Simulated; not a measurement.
# Equilibrium shape and Gibbs–Thomson shift of a small bcc barium crystal from computed surface energies

Barium evaporated in a vacuum device, as in a getter, can collect into small crystals. Their faces decide which surfaces meet the residual gas, and their size decides how readily they evaporate or lose atoms to larger neighbours. Which of the faces (100), (110) and (111) bound such a crystal at equilibrium, how do they share its area, and how far does its chemical potential lie above that of bulk metal? The first attempt below goes wrong in sharing out the area; the error is found and corrected further on.

| quantity | symbol | value | unit | origin |
| --- | --- | --- | --- | --- |
| surface energy of (100), intercept of E(N) over unrelaxed slabs | $\gamma_{100}$ | 0.325 | J/m² | computed [1] |
| surface energy of (110), intercept of E(N) over unrelaxed slabs | $\gamma_{110}$ | 0.317 | J/m² | computed [1] |
| surface energy of (111), intercept of E(N) over unrelaxed slabs | $\gamma_{111}$ | 0.415 | J/m² | computed [1] |
| volume an atom | $\Omega$ | 63.25 | Å³ | from the measured lattice constant |
| distance of the (110) faces from the centre | $h$ | 8 | nm | chosen condition |
| temperature | $T$ | 600 | K | chosen condition |

[1] Computed: unnamed code, plane-wave DFT, PBE, built-in PAW.

Constants: $e$ = 1.6022×10⁻¹⁹ C; $k_B$ = 8.6173×10⁻⁵ eV/K.

The surface energies are computed with the PBE functional for clean, unrelaxed slabs. For each face, a straight line was fitted to the total energy against the number of layers, using the four thickest slabs. Its intercept is the energy of the two surfaces.

## From least surface energy to distances

Let face $i$ have area $A_i$ and lie at distance $h_i$ from the centre. The crystal minimises $\sum_i\gamma_iA_i$ at fixed volume $V$. Energies of edges and corners are neglected, and each $\gamma_i$ is taken to be independent of size.

The volume is a sum of pyramids, $V=\frac13\sum_i h_iA_i$, and moving the faces outward changes it by $dV=\sum_iA_i\,dh_i$. Together these give $\sum_i h_i\,dA_i=2\,dV$. With a Lagrange multiplier $\lambda$, the condition $\sum_i\gamma_i\,dA_i=\lambda\,dV$ is met when

$$\frac{\gamma_i}{h_i}=\frac{\lambda}{2}\quad\text{for every face present.}$$

This is Wulff's rule. The multiplier is the surface energy gained per unit of added volume, so adding one atom of volume $\Omega$ costs

$$\Delta\mu=\lambda\Omega=\frac{2\gamma_i\Omega}{h_i}.$$

The distances relative to that of (110), called $h$, are

$$r=\frac{\gamma_{100}}{\gamma_{110}}=\frac{0.325}{0.317}=1.025,\qquad q=\frac{\gamma_{111}}{\gamma_{110}}=\frac{0.415}{0.317}=1.309.$$

The twelve {110} planes alone enclose a rhombic dodecahedron. Its fourfold corners lie at $\sqrt2\,h$ along ⟨100⟩ and its threefold corners at $\sqrt{3/2}\,h$ along ⟨111⟩. Since $r<\sqrt2$, the (100) planes cut the body. Since $q>\sqrt{3/2}$, the (111) planes pass outside it, and (111) is absent.

## A first sharing of the area

Two families remain. A low surface energy favours a large area, so the first attempt shares the area in inverse proportion to the energies:

$$x_{100}=100\times\frac{1/0.325}{1/0.325+1/0.317}=49.4\ \%.$$

The (111) face provides a check. The same proportion, applied to all three families, would give (111) a substantial share, although its planes do not touch the body. An inverse proportion can never give zero for a finite energy, whereas a face of high enough energy vanishes altogether.

The fault is that Wulff's rule fixes distances from the centre, not areas. The areas follow only from where the planes intersect.

## The areas from the geometry

Each (100) plane removes a pyramid from a fourfold corner. In units of $h$ its height is

$$t=\sqrt2-r=\sqrt2-1.025=0.389.$$

The cut leaves a square of side $2t$ and takes a triangle of area $\sqrt2\,t^2$ from each of four rhombi. A whole rhombus has area $\sqrt2$ and loses two such triangles, one at each fourfold corner. In units of $h^2$,

$$A_{100}=6\times4t^2=6\times4\times0.389^2=3.63,$$

$$A_{110}=12\sqrt2\,(1-2t^2)=12\sqrt2\,(1-2\times0.389^2)=11.83.$$

The share of (100) is therefore

$$x_{100}=100\times\frac{3.63}{3.63+11.83}=23.5\ \%,$$

and the area-weighted mean surface energy is

$$\bar\gamma=\frac{3.63\times0.325+11.83\times0.317}{3.63+11.83}=\frac{4.930}{15.46}=0.319\ \text{J/m}^2.$$

A numerical construction tests this geometry. All planes of the three families are set at distances proportional to their energies. Every point where three planes meet is found, and those lying outside any other plane are discarded. The remaining points are the corners of the faces, whose polygon areas are then summed by family.

Shares of area in the full construction (numerical Wulff construction):

| face | share (%) |
| --- | --- |
| (111) | 0 |
| (100) | 23.5 |
| (110) | 76.5 |

## Chemical potential and vapour pressure

For $h=8$ nm, a crystal about 16 nm across, with $1\ \text{Å}^3=10^{-30}\ \text{m}^3$,

$$\Delta\mu=\frac{2\times0.317\times63.25\times10^{-30}}{8\times10^{-9}\times1.6022\times10^{-19}}\times1000=31.3\ \text{meV}.$$

For an ideal vapour, or a dilute ideal solution, the pressure or solubility at 600 K is raised by the factor

$$\frac{p}{p_\infty}=\exp\frac{\Delta\mu}{k_BT}=\exp\frac{31.3/1000}{8.6173\times10^{-5}\times600}=1.83.$$

## What counting neighbours would predict

A simple bond model takes the binding energy of an atom as proportional to $\sqrt Z$, where $Z$ is its coordination. Here second neighbours count half, so a bulk atom has $Z_B=8+6/2=11$. The surface energy is then

$$\gamma\propto\frac1A\sum_l\left(1-\sqrt{Z_l/Z_B}\right),$$

summed over layers $l$, with $A$ the area of the surface cell. At (100) the first two layers lose neighbours; at (110) only the first does. The cell areas are $a^2$ and $a^2/\sqrt2$, so

$$r_{bb}=\frac{\left(1-\sqrt{6.5/11}\right)+\left(1-\sqrt{10.5/11}\right)}{1-\sqrt{8/11}}\times\frac1{\sqrt2}=1.22.$$

| step | symbol | value | unit |
| --- | --- | --- | --- |
| ratio of (100) to (110) | $r$ | 1.025 | – |
| ratio of (111) to (110) | $q$ | 1.309 | – |
| depth of the cut at the ⟨100⟩ corners, in units of h | $t$ | 0.389 | – |
| area of the six (100) faces, in units of h² | $A_{100}$ | 3.63 | – |
| area left of the (110) faces | $A_{110}$ | 11.83 | – |
| share of (100) in the two-face body | $x_{100}$ | 23.5 | % |
| area-weighted mean surface energy | $\bar\gamma$ | 0.319 | J/m² |
| rise of the chemical potential | $\Delta\mu$ | 31.3 | meV |
| factor on vapour pressure or solubility | $p/p_\infty$ | 1.83 | – |
| ratio of (100) to (110) from broken bonds, energy as the root of the coordination, second neighbours at half weight | $r_{bb}$ | 1.22 | – |

| quantity | by hand | reference | unit | hand value less reference |
| --- | --- | --- | --- | --- |
| share of (100) | 23.5 | 23.5 (a) | % | 0 |
| mean surface energy | 0.319 | 0.319 (a) | J/m² | 0 (+0.0 %) |
| ratio of (100) to (110), broken bonds | 1.22 | 1.02 (b) | – | +0.200 (+19.6 %) |

(a) Numerical Wulff construction with all three families of faces and the same energies.

(b) Full calculation: the ratio of the slab values in the data.

The share and the mean energy agree with the numerical construction. Since both use the same surface energies, this confirms the geometry but does not test the energies.

The bond count makes (100) too costly relative to (110) by about 20 %, measured against the slab calculation. That would halve $t$ and reduce the (100) area to about a quarter. The half weight of second neighbours is a choice, and in bcc they lie only some 15 % farther away than the first. At full weight the same formula gives a ratio of roughly 1.1, so this choice can account for most of the miss. Whether it is the physical cause in barium, whose outer electrons are poorly described by separate bonds, remains conjecture.

## Limits of the result

The shape holds for clean crystals restricted to these three families. Higher-index faces may round the edges, and adsorbates, hard to avoid on so reactive a metal, can reorder the energies. A support truncates the shape, and at a few nanometres edge and corner atoms add to the energy.

For the area shares, the limiting input is the ratio $\gamma_{100}/\gamma_{110}$. The (100) area varies as $(\sqrt2-r)^2$, so a rise of 1 % in the ratio lowers the share by about 1.4 percentage points. Relaxation favours the open faces by some per cent and should shift the share upward by a few points. The presence of (100) is secure, but (111) would appear if its energy fell by a little over 6 % relative to (110), so its absence is less certain.

For the chemical potential, the limiting input is the absolute value of $\gamma_{110}$, to which $\Delta\mu$ is proportional. PBE usually gives surface energies too low, which would make the shift too small by the same fraction. The entropy of the surface at 600 K, left out here, acts in the opposite direction. A small relative change in $\gamma_{110}$ changes the vapour-pressure factor by about 0.6 times as much.

Wall times in the study that this comes from, which may hold more runs than are used here (SCF, PBE, Ba, k-mesh 7×7×1 to 10×10×1, cutoff 420 eV), all on 2 threads of Arm Neoverse N1, shared host:

| atoms | runs | wall time |
| --- | --- | --- |
| 1 | 3 | 15 to 21 s each |
| 2 | 3 | 20 to 40 s each |
| 3 | 3 | 30 to 52 s each |
| 4 | 3 | 40 to 92 s each |
| 5 | 3 | 53 s to 3 min each |
| 6 | 3 | 74 s to 2.4 min each |
| 8 | 3 | 2 to 5.3 min each |
| 10 | 3 | 2.9 to 10 min each |
| 13 | 3 | 5.1 to 12 min each |
